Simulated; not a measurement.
The compound is MnO2 (1T sheet).

The cell holds 3 atoms: 1 Mn and 2 O. Cell: a = 2.735 Å, b = 2.735 Å, c = 28.557 Å, α = 90.0°, β = 90.0°, γ = 120.0°. Vacuum lies along c.

```xyz
3
Lattice="0.0000 -1.9338 1.9338 1.9338 0.0000 -1.9338 16.4876 16.4876 16.4876" Properties=species:S:1:pos:R:3
Mn    5.3055    5.3055    5.3055
O     7.1704    5.2366    5.2366
O     5.3744    3.4406    5.3744
```

The structure was relaxed with PBEsol. The structure was generated from a model, not taken from a measurement. The runs that relaxed it are not among those shown. The program's search for lower electronic states was switched off, so nothing shows that the state found is the lowest. PAW set soft_2, made with PBE.

A constrained-RPA run (non-magnetic PBEsol; Mn d + anion p, bands v8 to c3, 6×6×1 mesh, medium accuracy) builds 11 functions on bands 11 eV wide, with 15.0 electrons in the window. The bare on-site interaction is 23.4 eV and the bare J 0.83 eV.

What U and J survive the screening?

On the Mn d shell, U = 13.37 eV (57 % of the bare value), U′ = 11.98 eV, J = 0.69 eV.

The parent state is non-magnetic and the interaction static (zero frequency); U depends on the window and the orbitals, so it belongs to this model alone. A window that holds the anion p bands defines a model with explicit ligands; its U belongs to that model and is not the U of DFT+U.

Measured cost: 5.7 min on 4 threads of Arm Neoverse V1, shared host (SCF and constrained RPA, PBEsol, MnO2, 3 atoms, k-mesh 12×12×1, cutoff 420 eV, screening k-mesh 6×6×1).

[Paths, hosts, dates, memory and timing lines, banners, echoed tables and standing remarks are left out of the program output.]

[Logs are printed without paths, hosts, clocks, repeated set-up lines and the standing remarks that a program may print on its own settings, such as how far it seeks lower states.]

[Runs of the session that timed out or met a known fault of the program may be left out.]

[Hosts, paths, dates, database ids (printed as entryN), source tags and the programs' standing remarks are cut or masked in the printed files.]
